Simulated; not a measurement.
**Magnetic state of 1 ML Cr on Pd(111), hcp site, 2 substrate layers from several starts**

A self-consistent run ends on one state, which hangs on the start. Several orders of 1 ML Cr on Pd(111), hcp site, 2 substrate layers are therefore started and their energies compared.

Method: LDA; plane-wave spin-polarised DFT, collinear, PAW, self-consistent single point; PAW set soft_1.

## Step 1: Set-up

The cell holds 3 atoms: 2 Pd and 1 Cr. Cell: a = 2.753 Å, b = 2.753 Å, c = 18.376 Å, α = 90.0°, β = 90.0°, γ = 120.0°. pseudomorphic film on the measured substrate lattice, hard-sphere layer spacings, unrelaxed, 14 A of vacuum. Vacuum lies along c.

## Step 2: Start 1: ferro +

The first start has every moment pointing the same way.

Contents of input.yaml:

```yaml
crystal:
  lattice:
    - [2.752767, 0.0, 0.0]
    - [-1.376383, 2.383966, 0.0]
    - [0.0, 0.0, 18.376113]
  atoms:
    - { symbol: Pd, position: [0.0, 0.0, 0.380929] }
    - { symbol: Pd, position: [0.666667, 0.333333, 0.503242] }
    - { symbol: Cr, position: [0.0, 0.0, 0.619071], spin: 2.5 }
magnetization:
  spin_polarized: true
kpoints:
  mp_grid: { grid: [14, 14, 1] }
hamiltonian:
  xc: lda
  pseudopotentials: { kind: paw, paw: { folder: soft_1 }, xc_functional: pbe }
scf:
  occupations: { method: fermi_dirac, width: 0.1 }
  lower_state_search: "off"
checkpoint:
  write: ground.run
  compress: false
  write_wavefunctions: false
  write_every: 100000
output:
  write_density: true
  write_potential: true
  elf: true
  volumetric_format: npy
```

Command:

```sh
$ dft run input.yaml --threads 4 --pin off --max-ram 8192MiB --backend cpu --events-out ev --progress --plain --runs-dir out
```

Numbers of over 12 decimals in the logs are rounded to 6 here.

Output:

```text
Warning: the atoms were moved onto the symmetric positions of the space group found under crystal.symmetry.tolerance 1.0e-5 (fractional; no operation is sought that the atoms, as they stand in a round, miss by more than twice it, and no atom is moved by as much as it), and the run uses the moved positions. Before a round's move an operation carried an atom to 1.84e-6 Å from where it should land, the largest such dist [...]
Engine: dft, aarch64-unknown-linux-gnu
Pseudopotentials: kind: paw
Pseudopotential: Pd, paw, valence charge 18, recommended cutoff 420 eV (normal), soft_1/Pd.paw
Pseudopotential: Cr, paw, valence charge 14, recommended cutoff 420 eV (normal), soft_1/Cr.paw
Functional definition: SPW92
  exchange = slater_x
  correlation = pw_c
Crystal: 3 atoms, lattice volume = 120.593 Å³
Basis set: ecut = 420 eV, 2359 PW (Γ)
Bands: 32, of which v1, the nominal top of the filled ones, is band 25 counted from 1 (24 counted from 0)
Symmetry: 6 space group operations
Space group: P3m1 (ITA 156), of the structure as read, at distance tolerance 4.9e-5 Å
Magnetic group: BNS 156.49 (UNI 1279), of the structure as read, at distance tolerance 4.9e-5 Å
k-points: 24 of 196 (time reversal used)
Non-local potential: Pd, projectors of the file, l = 0: 2, l = 1: 2, l = 2: 2, l = 3: 1
Non-local potential: Cr, projectors of the file, l = 0: 3, l = 1: 2, l = 2: 3, l = 3: 1
PAW form: soft (Blöchl's): semilocal exchange-correlation on the pseudo side does not see the compensation charge
PAW frozen core: Pd, regenerated for the run's functional, and the local potential with it (the file was generated under x = pbe(κ = 0.804, μ = 0.219515), c = pbe(β = 0.066725))
PAW frozen core: Cr, regenerated for the run's functional, and the local potential with it (the file was generated under x = pbe(κ = 0.804, μ = 0.219515), c = pbe(β = 0.066725))
PAW one-centre angular grid: Pd, 590 points (default); XC on 64 Gauss nodes
PAW one-centre angular grid: Cr, 590 points (default); XC on 64 Gauss nodes
Initial density: superposition of atomic densities (neutral atoms: chi_scale 0, normalization atom)
Starting moments: Σ|m| = 2.5 μB on 1 of 3 sites
Initial wavefunctions: pseudopotential atomic-orbital guess
Functional: x = slater, c = lda
SCF iter   1: F=—  HF=-17015.924660 eV  |F-HF|=—  |Δ(HF+E_count)|=         —  Δρ=9.56e-2 (↑8.46e-2 ↓9.56e-2)  dr2=1.92e2  dr2_m=4.94e-1  M=1.846 μB ∫|m|=2.071 μB  β_m=0.30  ethr=3.10e-3  ⟨swp⟩=7.2  Hψ=6620  notcnv=0
preconditioner: auto → LDOS  [metal: Δε(μ)=0.014 eV  Ē_g=5.249 eV  σ=0.100 eV  W_gap=0.04  n_scr=12 (ndim 8)  ℏωp=17.2 eV  f_vac=0.573  D(μ)=5.65/eV (n_scr^D=58)]
spin=Collinear: LDOS preconditioning applied to the charge; magnetization (m = ρ↑ − ρ↓) channel mixes plain (no charge-response kernel on spin).
SCF iter   2: F=—  HF=-17010.798586 eV  |F-HF|=—  |Δ(HF+E_count)|=    5.13e0  Δρ=5.82e-2 (↑5.05e-2 ↓5.82e-2)  dr2=7.44e1  dr2_m=9.62e-2  M=1.906 μB ∫|m|=2.193 μB  β_m=0.30  ethr=3.10e-3  ⟨swp⟩=2.5  Hψ=3611  notcnv=0  defer=6
SCF iter   3: F=—  HF=-17009.651954 eV  |F-HF|=—  |Δ(HF+E_count)|=    1.15e0  Δρ=1.45e-2 (↑1.37e-2 ↓1.45e-2)  dr2=8.16e-1  dr2_m=2.92e-2  M=2.355 μB ∫|m|=2.502 μB  β_m=1.00  ethr=3.10e-3  ⟨swp⟩=2.4  Hψ=2863  notcnv=0  defer=6
SCF iter   4: F=—  HF=-17009.574575 eV  |F-HF|=—  |Δ(HF+E_count)|=   7.74e-2  Δρ=6.02e-3 (↑5.92e-3 ↓6.02e-3)  dr2=2.43e-1  dr2_m=2.23e-3  M=2.381 μB ∫|m|=2.565 μB  β_m=1.00  ethr=1.63e-3  ⟨swp⟩=2.2  Hψ=2658  notcnv=0  defer=12
SCF iter   5: F=—  HF=-17009.558268 eV  |F-HF|=—  |Δ(HF+E_count)|=   1.63e-2  Δρ=2.73e-3 (↑2.73e-3 ↓2.57e-3)  dr2=1.54e-1  dr2_m=4.93e-4  M=2.434 μB ∫|m|=2.593 μB  β_m=1.00  ethr=4.85e-4  ⟨swp⟩=2.4  Hψ=2072  notcnv=0  defer=12
SCF iter   6: F=—  HF=-17009.556211 eV  |F-HF|=—  |Δ(HF+E_count)|=   2.06e-3  Δρ=8.26e-4 (↑7.01e-4 ↓8.26e-4)  dr2=4.13e-3  dr2_m=6.38e-5  M=2.444 μB ∫|m|=2.607 μB  β_m=1.00  ethr=3.09e-4  ⟨swp⟩=1.6  Hψ=1625  notcnv=0  defer=12
SCF iter   7: F=—  HF=-17009.555353 eV  |F-HF|=—  |Δ(HF+E_count)|=   8.58e-4  Δρ=8.30e-4 (↑8.30e-4 ↓6.11e-4)  dr2=7.06e-3  dr2_m=6.33e-5  M=2.449 μB ∫|m|=2.617 μB  β_m=1.00  ethr=8.27e-6  ⟨swp⟩=2.0  Hψ=2320  notcnv=0  defer=12
SCF iter   8: F=—  HF=-17009.554981 eV  |F-HF|=—  |Δ(HF+E_count)|=   3.72e-4  Δρ=3.04e-4 (↑3.04e-4 ↓2.26e-4)  dr2=4.21e-4  dr2_m=1.38e-5  M=2.454 μB ∫|m|=2.621 μB  β_m=1.00  ethr=8.27e-6  ⟨swp⟩=1.0  Hψ=1524  notcnv=0  defer=12
SCF iter   9: F=—  HF=-17009.554940 eV  |F-HF|=—  |Δ(HF+E_count)|=   4.16e-5  Δρ=1.37e-4 (↑1.37e-4 ↓1.35e-4)  dr2=2.94e-5  dr2_m=1.21e-5  M=2.453 μB ∫|m|=2.619 μB  β_m=0.30  ethr=8.42e-7  ⟨swp⟩=2.1  Hψ=2166  notcnv=0  defer=12
Mixer restart at iter 9: flushing history
spin-set hold released at iteration 9 (site moments contracting): the magnetisation degrees of freedom join the quasi-Newton model from the next iteration; the mixer history was flushed
[...]
SCF iter  39: F=—  HF=-17009.555222 eV  |F-HF|=—  |Δ(HF+E_count)|=   1.72e-4  Δρ=2.05e-4 (↑1.22e-4 ↓2.05e-4)  dr2=1.02e-4  dr2_m=2.76e-5  M=2.369 μB ∫|m|=2.533 μB  β_m=0.00  ethr=1.24e-8  ⟨swp⟩=3.6  Hψ=3591  notcnv=0  defer=12
SCF iter  40: F=—  HF=-17009.555509 eV  |F-HF|=—  |Δ(HF+E_count)|=   2.87e-4  Δρ=2.61e-4 (↑1.84e-4 ↓2.61e-4)  dr2=1.64e-4  dr2_m=4.97e-5  M=2.249 μB ∫|m|=2.411 μB  ethr=1.24e-8  ⟨swp⟩=5.9  Hψ=7475  notcnv=0
Mixer restart at iter 40: flushing history
iteration 40: the SCF's residuals had fallen too slowly under its mixing. It goes on by minimising its free energy, and can end on another state than longer mixing would; under `scf.algorithm: density_mixing` no SCF does so, but by `scf.convergence.dm_fallback`
SCF iter  41: F=—  HF=-17009.570111 eV  |F-HF|=—  |Δ(HF+E_count)|=   1.46e-2  Δρ=3.04e-3 (↑8.43e-4 ↓3.04e-3)  dr2=8.54e-3  dr2_m=3.13e-3  M=1.416 μB ∫|m|=1.556 μB  ethr=1.24e-8  ⟨swp⟩=5.9  Hψ=11468  notcnv=0
SCF iter  42: F=—  HF=-17009.606023 eV  |F-HF|=—  |Δ(HF+E_count)|=   3.59e-2  Δρ=2.68e-4 (↑2.68e-4 ↓2.04e-4)  dr2=3.08e-4  dr2_m=1.84e-5  M=0.027 μB ∫|m|=0.033 μB  ethr=1.24e-8  ⟨swp⟩=6.0  Hψ=8646  notcnv=0
SCF iter  43: F=—  HF=-17009.606000 eV  |F-HF|=—  |Δ(HF+E_count)|=   2.36e-5  Δρ=4.65e-5 (↑4.52e-5 ↓4.65e-5)  dr2=5.90e-5  dr2_m=7.92e-8  M=0.002 μB ∫|m|=0.002 μB  ethr=1.24e-8  ⟨swp⟩=3.2  Hψ=5775  notcnv=0
SCF iter  44: F=—  HF=-17009.605999 eV  |F-HF|=—  |Δ(HF+E_count)|=   1.01e-6  Δρ=1.10e-5 (↑9.31e-6 ↓1.10e-5)  dr2=2.41e-6  dr2_m=1.76e-9  M=0.000 μB ∫|m|=0.000 μB  ethr=1.24e-8  ⟨swp⟩=1.2  Hψ=3346  notcnv=0
SCF iter  45: F=—  HF=-17009.605999 eV  |F-HF|=—  |Δ(HF+E_count)|=   2.85e-8  Δρ=9.34e-7 (↑7.05e-7 ↓9.34e-7)  dr2=2.82e-8  dr2_m=7.22e-11  M=0.000 μB ∫|m|=0.000 μB  ethr=2.00e-10  ⟨swp⟩=1.9  Hψ=3482  notcnv=0
SCF iter  46: F=-17009.605999 eV  HF=-17009.605999 eV  |F-HF|=3.13e-9  |Δ(HF+E_count)|=  4.55e-10  Δρ=3.55e-7 (↑3.47e-7 ↓3.55e-7)  dr2=3.14e-9  dr2_m=3.82e-13  M=0.000 μB ∫|m|=0.000 μB  ethr=5.65e-11  ⟨swp⟩=1.0  Hψ=3264  notcnv=0
SCF iter  47: F=-17009.605999 eV  HF=-17009.605999 eV  |F-HF|=3.13e-9  |Δ(HF+E_count)|=  3.64e-11  Δρ=3.55e-7 (↑3.45e-7 ↓3.55e-7)  dr2=3.13e-9  dr2_m=4.61e-13  M=0.000 μB ∫|m|=0.000 μB  ethr=6.28e-12  ⟨swp⟩=1.0  Hψ=3804  notcnv=0
WARN: the starting moments were not kept: the SCF closed with an absolute magnetisation of 6.4e-7 μB, where they sum to 2.5 μB in size (1 site). That is at most 0.1 of that sum. Measured as dr2_m measures the in/out step, that magnetisation stands 1.2e-13 eV from none, at or under the dr2_threshold of 1.0e-7 eV: it is no larger than a step whose dr2_m would equal this threshold. The system may hold no moment; this SC [...]
SCF 1 converged in 47 iterations: F = -17009.605999 eV  dr2 = 3.13e-9
  greatest PAW one-centre occupation: 1.001 electrons in one spin orbital (limit 2), on the Cr atom at site 2 (counted from 0), in its partial waves of l = 0
WARN: The output density's exchange-correlation potential varies sharply where the density is thin. Do not read a vacuum level from v_tot or v_xc, or from such a field of the output density. On a cell that repeats whose density bears no net charge and no dipole along the vacuum's axis use v_es (v_loc + v_h of the components); under efield.dipole_correction with no amplitude use v_es + v_field, which holds any externa [...]
SCF converged after 47 iterations
Stability not told: the lowest value that the SCF's own minimisation read on its close, 1.1e-1 (residual 1.1e-5), is positive but too near zero to vouch for directions that it does not look along: no lower mode is shown, and none is ruled out
Magnetization: 0.0000 μB (25.0000 up, 25.0000 down)
Absolute magnetization: 0.0000 μB (∫|ρ↑−ρ↓|, with the PAW one-centre terms)
Spin contamination: 0.0000 ħ² per cell (⟨S²⟩ above its minimum at these occupations)
Per-site moments (μB) at R_I (Å): [(5.174128906544168e-8, 1.135516), (4.007387917954012e-8, 1.095758), (1.7625675609153118e-7, 1.095758)]
Free energy (F): -17009.605999 eV
Harris-Foulkes:  -17009.605999 eV  (|F-HF|=3.13e-9)
Internal energy: -17009.463763 eV  (E = F + TS)
E sigma→0 (E₀):  -17009.534881 eV
Entropy (-TS):   -0.142236 eV (-47.412 meV/atom)
Fermi energy:    3.074061 eV
--- Per-component energies (eV) ---
  E_band       = -1240.565494
  E_kinetic    = 1192.979960
  E_local      = -51598.841885  (includes V_loc(G=0)·N_el)
  E_nonlocal   = 800.475193
  E_hartree    = 24992.447764
  E_xc         = -386.403539
  E_vxc        = -491.571007  (∫ρ·V_xc dr)
  E_paw        = -8530.416519  (= ΣΔE_a)
  E_vpaw       = -1128.506397  (= ΣTr[D̂ρ^β])
  E_aug_tail   = 0.001238  (compensation charges beyond the density's cutoff)
  E_ewald      = 16518.567432
  E_core_change = 1.726594  (= ΣΔE_core)
  E_smearing   = -0.142236  (= −TS)
  E_closure    = 0.000000  (closes the sum)
  Σ components = -17009.605999   (vs F -17009.605999, Δ=0.00e0)
--- Band table (eV; the first three rows and the last of 48) ---
  k-point 0 ↑: bands = [... 21 lower, 1.3728, 1.8454, 2.6141, 2.6141, 2.8855, 3.0916, 3.0916, 4.0900, ... 3 higher]
  k-point 1 ↑: bands = [... 21 lower, 1.3729, 1.9935, 2.3260, 2.6139, 2.9040, 3.0105, 3.1562, 4.0100, ... 3 higher]
  k-point 2 ↑: bands = [... 21 lower, 1.4448, 1.8667, 2.2484, 2.6044, 2.7527, 2.9376, 3.3551, 4.0605, ... 3 higher]
  k-point 23 ↓: bands = [... 21 lower, 2.3564, 2.5124, 2.5604, 3.2457, 3.3102, 3.8208, 8.4441, 8.8262, ... 3 higher]
```

Run time: 35 s. Hardware: 4 threads of Arm Neoverse V2, shared host; peak memory 0.68 GiB; 2.3 min of CPU time.

The column dr2 measures how far the density is from self-consistency, as an energy; F and HF (Harris–Foulkes) agree once it is small.

The site moment vanishes on all atoms.

The run ends non-magnetic by the rule used here (no moment over 0.15 μB; the largest is 0.000).

Valence density in the ca plane at fractional y = 0.000, with atoms of Pd and Cr within 0.2 Å of it. It is the smooth field of the valence electrons, not physical close to the nuclei.

Ten steps, logarithmic in the rise over the least value, from '0' (0 e/Å³) to '9' (19 e/Å³), each cell a mean:
```
00000000000000268863111113797300000000000000
00000000000000146642122212565200000000000000
00000000000000123321234321232100000000000000
00000000000000012211245321111100000000000000
00000000000000012221234321121100000000000000
00000000000000135532223222343100000000000000
00000000000000268862112213686200000000000000
00000000000000379973111114898400000000000000
```
Columns run along c (18.4 Å), rows up along a (2.8 Å). Atoms in or near the plane, at fractional coordinates: Pd at (0.38, 0.00), Cr at (0.62, 0.00).

ELF in the ca plane at fractional y = 0.000, with atoms of Pd and Cr within 0.2 Å of it. It is the smooth field of the valence electrons, not physical close to the nuclei.

Ten even steps from '0' (0.00) to '9' (0.89), each cell a mean:
```
00000000000001343343222222686200000000000000
00000000000001244442222221353111000000000000
00000000000001223322233322122222100000000000
00000000000001122222234323234443210000000000
00000000000001122222234322222333200000000000
00000000000001234432223222232111100000000000
00000000000001244442222222575100000000000000
00000000000001342243222222797200000000000000
```
Columns run along c (18.4 Å), rows up along a (2.8 Å). Atoms in or near the plane, at fractional coordinates: Pd at (0.38, 0.00), Cr at (0.62, 0.00).

## Step 3: Order 2, typed as antiferro q=(0,1/2,0) +−

Wavevectors q are in fractions of the reciprocal vectors of the first cell as typed.

Opposed moments come next; the k mesh has the same density, so that energies compare.

The cell is doubled to 6 atoms to hold this order.

input.yaml, the sections that differ from step 2:

```yaml
crystal:
  lattice:
    - [2.752767, 0.0, 0.0]
    - [-2.752766, 4.767932, 0.0]
    - [0.0, 0.0, 18.376113]
  atoms:
    - { symbol: Pd, position: [0.0, 0.0, 0.380929] }
    - { symbol: Pd, position: [0.0, 0.5, 0.380929] }
    - { symbol: Pd, position: [0.666667, 0.1666665, 0.503242] }
    - { symbol: Pd, position: [0.666667, 0.6666665, 0.503242] }
    - { symbol: Cr, position: [0.0, 0.0, 0.619071], spin: 2.5 }
    - { symbol: Cr, position: [0.0, 0.5, 0.619071], spin: -2.5 }
kpoints:
  mp_grid: { grid: [14, 7, 1] }
# magnetization, hamiltonian, scf, checkpoint: as in step 2
# output: removed
```

Output:

```text
[...]
Crystal: 6 atoms, lattice volume = 241.187 Å³
Basis set: ecut = 420 eV, 4703 PW (Γ)
Bands: 63, of which v1, the nominal top of the filled ones, is band 50 counted from 1 (49 counted from 0)
Symmetry: 2 space group operations
[...]
k-points: 32 of 98 (time reversal used)
[...]
Starting moments: Σ|m| = 5 μB on 2 of 6 sites
Starting magnetic order: antiferromagnet; a translation exchanges its spin sublattices: spin-degenerate at every k-point
[...]
SCF iter   1: F=—  HF=-34032.019608 eV  |F-HF|=—  |Δ(HF+E_count)|=         —  Δρ=8.47e-2 (↑8.47e-2 ↓8.47e-2)  dr2=3.05e2  dr2_m=1.00e0  M=0.000 μB ∫|m|=4.315 μB  β_m=0.30  ethr=3.10e-3  ⟨swp⟩=8.4  Hψ=8669  notcnv=0  defer=8
[...]
SCF iter  21: F=-34019.870037 eV  HF=-34019.870037 eV  |F-HF|=8.73e-11  |Δ(HF+E_count)|=  3.93e-10  Δρ=9.92e-8 (↑9.92e-8 ↓9.92e-8)  dr2=1.61e-10  dr2_m=5.70e-12  M=0.000 μB ∫|m|=6.552 μB  ethr=1.00e-12  ⟨swp⟩=1.0  Hψ=4870  notcnv=0
SCF 1 converged in 21 iterations: F = -34019.870037 eV  dr2 = 1.61e-10
[...]
SCF converged after 21 iterations
an eigenvalue changed by more than its tolerance at an iteration that met the thresholds in force, so the SCF went on 4 times, its first undamped step at iteration 17: the last check found none over its tolerance
Magnetization: 0.0000 μB (50.0000 up, 50.0000 down)
Absolute magnetization: 6.5766 μB (∫|ρ↑−ρ↓|, with the PAW one-centre terms)
[...]
Per-site moments (μB) at R_I (Å): [(0.00799695, 1.135516), (-0.00799695, 1.135516), (0.00298266, 1.095757), (-0.00298266, 1.095757), (2.880141, 1.095757), (-2.880141, 1.095757)]
Free energy (F): -34019.870037 eV
[...]
Internal energy: -34019.615646 eV  (E = F + TS)
E sigma→0 (E₀):  -34019.742841 eV
Entropy (-TS):   -0.254391 eV (-42.398 meV/atom)
Fermi energy:    3.142960 eV
[...]
```

Wall time 26 s (4 threads); peak memory 0.92 GiB.

Site moment by atom:

```csv
atom,site moment (μB)
Pd1,0.01
Pd2,-0.01
Pd3,0.00
Pd4,0.00
Cr5,2.88
Cr6,-2.88
```

The run ends antiferromagnetic, with moments up to 2.88 μB, 110 meV an atom below the first run in free energy.

## Step 4: The states side by side

Lowest of the starts tried; no proof of the ground state; «order kept» is no where a typed moment turned over or fell under 0.15 μB. Ranking, by row:

```csv
typed order,final state,order kept,energy over the lowest (meV an atom),energy (meV a magnetic atom),largest moment (μB),net moment (μB a cell),atoms
"antiferro q=(0,1/2,0) +-",antiferromagnetic,yes,0,0,2.88,0,6
ferro +,non-magnetic,no,109.7,329,0,0,3
```

## Step 5: Results

```yaml
lowest_state_found: antiferromagnetic (typed antiferro q=(0,1/2,0) +−)
largest_site_moment_in_that_state: 2.88 μB
net_moment_a_cell_in_that_state: 0 μB
next_state: non-magnetic, 329 meV a magnetic atom higher
```

**Reading.** Of the runs that finished, the antiferromagnetic state from the start «antiferro q=(0,1/2,0) +−» lies lowest, with moments up to 2.88 μB, 329 meV a magnetic atom below the next, a non-magnetic state. That difference is the free energy gained by forming the moments at this smearing; at zero width it is larger. 1 of 2 starts lost or turned typed moments, so their energies belong to the state reached, not the one typed. A coupling run on the lowest state with moments reads a negative rotation (-68 meV a cell at q = (0.30, -0.30, 0.00) of its cell, a point of a coarse mesh), so another order, collinear or not, may lie lower; for orders in the ranking the self-consistent energies outweigh this reading.

What this leaves open: Only free energies at a smearing of 0.1 eV are compared; with states at the Fermi level the differences shift at zero width. Only 2 distinct end states were reached, which is no proof of the ground state: further patterns and wavevectors are not in the ranking. The program's own search for lower states was off in the run that this rests on.

[Logs and program files are shortened in this print: banners, set-up blocks, solver, clock and traceback lines can be left out without a mark of their own.]

[Logs are printed without paths, hosts, clocks, repeated set-up lines and the standing remarks that a program may print on its own settings, such as how far it seeks lower states.]

[Hosts, paths, dates, database ids (printed as entryN), source tags and the programs' standing remarks are cut or masked in the printed files.]

[Where a cell is said to come from a database of computed structures, the database is the Materials Project.]
